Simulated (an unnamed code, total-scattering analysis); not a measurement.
**Isotope substitution on Cl in MgCl2**

Two samples of MgCl2 (Mg 33.3, Cl 66.7 atom %; 1050 K, fixed volume (mean pressure 0.6 GPa); ρ₀ = 0.0317 Å⁻³) differ only in the isotope of Cl: 35Cl (b = 11.7 fm) and 37Cl (b = 3.08 fm). Other lengths: Mg 5.375 fm. The data are simulated by ab initio molecular dynamics with the unnamed code (PBE, plane waves, PAW set soft_1, Langevin thermostat, no spin, fixed volume). The average runs over 3.9 ps of 123 atoms, so shells between rare elements are rough. Mean temperature 1031 K, largest m.s.d. 3.60 Å², energy drift -8 meV an atom (last third less first, no steady trend), Langevin friction 10 ps⁻¹; the first quarter of the run is discarded. Preparation: a classical melt of SiO2 with the elements renamed and the cell rescaled, then 2.4 ps at 1560 K with a cheaper basis and a friction of 10 ps⁻¹ (mean temperature of the first stage 1586 K), too short to forget the start in full. It is a liquid. The partials come from the cell's reciprocal vectors below 4 Å⁻¹ and from g(r) above; absorption, incoherent and inelastic scattering are left out. F(Q) = Σ ci cj bi bj (Sij − 1), in barn per steradian and atom:

```tsv
Q (Å⁻¹)	35Cl	37Cl	difference
0.6	-0.863	-0.129	-0.734
0.9	-0.647	-0.058	-0.589
1.2	-0.662	-0.045	-0.617
1.5	-0.604	-0.050	-0.554
1.8	-0.098	-0.050	-0.048
2.1	0.426	-0.033	0.458
2.4	-0.070	-0.022	-0.049
2.7	-0.168	-0.004	-0.164
3.0	-0.068	0.022	-0.090
3.3	0.133	0.045	0.088
3.6	0.222	0.038	0.184
3.9	0.106	0.004	0.103
4.2	-0.078	-0.025	-0.054
4.5	-0.169	-0.031	-0.138
4.8	-0.135	-0.024	-0.111
5.1	-0.035	-0.008	-0.026
5.4	0.054	0.010	0.044
5.7	0.106	0.023	0.083
6.0	0.085	0.020	0.065
6.3	0.020	0.007	0.013
6.6	-0.028	-0.005	-0.023
6.9	-0.053	-0.012	-0.041
7.2	-0.047	-0.013	-0.034
7.5	-0.026	-0.008	-0.018
7.8	0.003	-0.001	0.004
8.1	0.024	0.006	0.018
8.4	0.028	0.009	0.020
8.7	0.023	0.007	0.016
9.0	0.012	0.003	0.009
9.3	-0.004	-0.001	-0.003
9.6	-0.017	-0.005	-0.012
9.9	-0.021	-0.006	-0.015
10.2	-0.015	-0.004	-0.012
10.5	-0.004	0.000	-0.003
10.8	0.008	0.003	0.005
```

The first difference in real space, ΔG(r), in barn (from the pair functions, so without the broadening of a finite Q range):

```tsv
r (Å)	first difference G(r)
1.70	-0.765
1.78	-0.765
1.86	-0.765
1.94	-0.765
2.02	-0.757
2.10	-0.693
2.18	-0.335
2.26	0.234
2.34	0.628
2.42	0.536
2.50	0.216
2.58	-0.107
2.66	-0.368
2.74	-0.503
2.82	-0.586
2.90	-0.600
2.98	-0.563
3.06	-0.463
3.14	-0.320
3.22	-0.110
3.30	0.048
3.38	0.273
3.46	0.448
3.54	0.535
3.62	0.523
3.70	0.536
3.78	0.495
3.86	0.553
3.94	0.396
4.02	0.310
4.10	0.294
4.18	0.200
4.26	0.112
4.34	0.039
4.42	0.010
4.50	-0.055
4.58	-0.098
4.66	-0.144
4.74	-0.166
4.82	-0.167
4.90	-0.171
```

**Question.** Which pairs survive in the difference, and what is the first shell of Cl?

Pairs without Cl cancel. ΔG(r) = Σ W [g(r) − 1] with W = 2 c(Cl) c(j) b(j) Δb, and c(Cl)² (b₁² − b₂²) for Cl–Cl: Cl–Mg 0.2059, Cl–Cl 0.5662 barn. At small r, ΔG → −ΣW = -0.772; in this finite cell the Cl–Cl term carries (N − 1)/N with N = 82 atoms of Cl, which gives -0.765.

The first feature, at 2.36 Å, is Cl–Mg. n = 4πρ₀ c(Mg)/W ∫ r² [ΔG − ΔG(0)] dr up to 3.35 Å gives 3.4 Mg around each Cl; the coordinates give 2.27 up to 3.40 Å; other pairs of Cl reach into the range with their own weights.

Shells of Cl from the coordinates: Mg–Cl at 2.36 Å, 2.3 neighbours to 3.40 Å; Cl–Cl at 3.55 Å, 11.7 neighbours to 5.16 Å, a soft count (first peaks with a usable minimum only).

Wall times in the study that this comes from, which may hold more runs than are used here (unnamed code, PBE, MgCl2, 123 atoms, k-mesh 1×1×1), all on 1 × NVIDIA GB200 (shared by up to 2 runs) with 16 threads of Arm Neoverse V2, shared host:

| run | cutoff | wall time |
| --- | --- | --- |
| dynamics of 975 steps | 320 eV | 7.6 min |
| dynamics of 2049 steps | 420 eV | 22 min |

[Logs are printed without paths, hosts, clocks, repeated set-up lines and the standing remarks that a program may print on its own settings, such as how far it seeks lower states.]
